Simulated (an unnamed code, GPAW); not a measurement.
## Ag chain with a Zn atom bridging one bond: current against bias, fitted and tested on a withheld row

System: Ag chain with a Zn atom bridging one bond, 14 Ag and 1 Zn in the cell. Cell as run: a = 9.000, b = 9.000, c = 37.440 Å, angles 90.0, 90.0, 90.0°, 15 atoms.

Method: unnamed-code plane waves; relaxation of the junction with the lead ends held; GPAW LCAO, PAW setups; Landauer transmission from Green's functions with principal layers (ASE), zero bias (GPAW 26.7.0). Settings shared by all rows: DZP basis, PBE, grid spacing 0.2 Å, smearing width 0.1 eV, energies (-2, 2, 0.025) eV, broadening 0.0001 eV, 1×1×2 SCF mesh, 11 k-points along the leads, period 10.64 Å, temperature 300 K. The currents use the zero-bias T(E) throughout, which holds only while the bias is small against the distance to the nearest feature.

Current through one cell, from the zero-bias transmission. not self-consistent under bias; the bias window is split evenly.

The table, with one value held back:

| bias (V) | current (μA) |
| --- | --- |
| 0.1 | 1.36 |
| 0.2 | 2.754 |
| 0.5 | ? |
| 1 | 20.18 |
| 1.5 | 40.78 |
| 2 | 68.24 |

Q: Choose a law, fit it, and give the withheld current (bias = 0.5 V).

**Law.** With a transmission fixed at zero bias and a window split evenly, the current is odd in the bias: the first term is the conductance and the next ones follow the change of the transmission across the window. In symbols, I = c1 V + c3 V³ + c5 V⁵, with current in μA.

**Fit.** Least squares on 5 rows gives c1 = 13.38, c3 = 7.355 and c5 = -0.54246.

| bias (V) | computed | fit | computed − fit |
| --- | --- | --- | --- |
| 0.1 | 1.36 | 1.345 | 0.015 |
| 0.2 | 2.754 | 2.735 | 0.019 |
| 1 | 20.18 | 20.19 | -0.013 |
| 1.5 | 40.78 | 40.77 | 0.0062 |
| 2 | 68.24 | 68.24 | -0.0013 |

In this fit the linear term is a conductance of 0.173 G₀ (G₀ = 77.48 μS).

**Prediction.** At bias = 0.5 V the law predicts 7.592 μA. The computed value is 7.55 μA, 0.042 below the prediction (0.6 % of it). The row lies between fitted rows, so this is an interpolation.

Cost of the run (GPAW, transmission, PBE, LCAO, ZnAg14, 15 atoms, k-mesh 1×1×2, basis dzp, transverse mesh 1×1): 1.9 min of wall time on 1 thread of Intel Xeon Platinum 8488C (Sapphire Rapids), shared host.

[Hosts, paths, dates, database ids (printed as entryN), source tags and the programs' standing remarks are cut or masked in the printed files.]
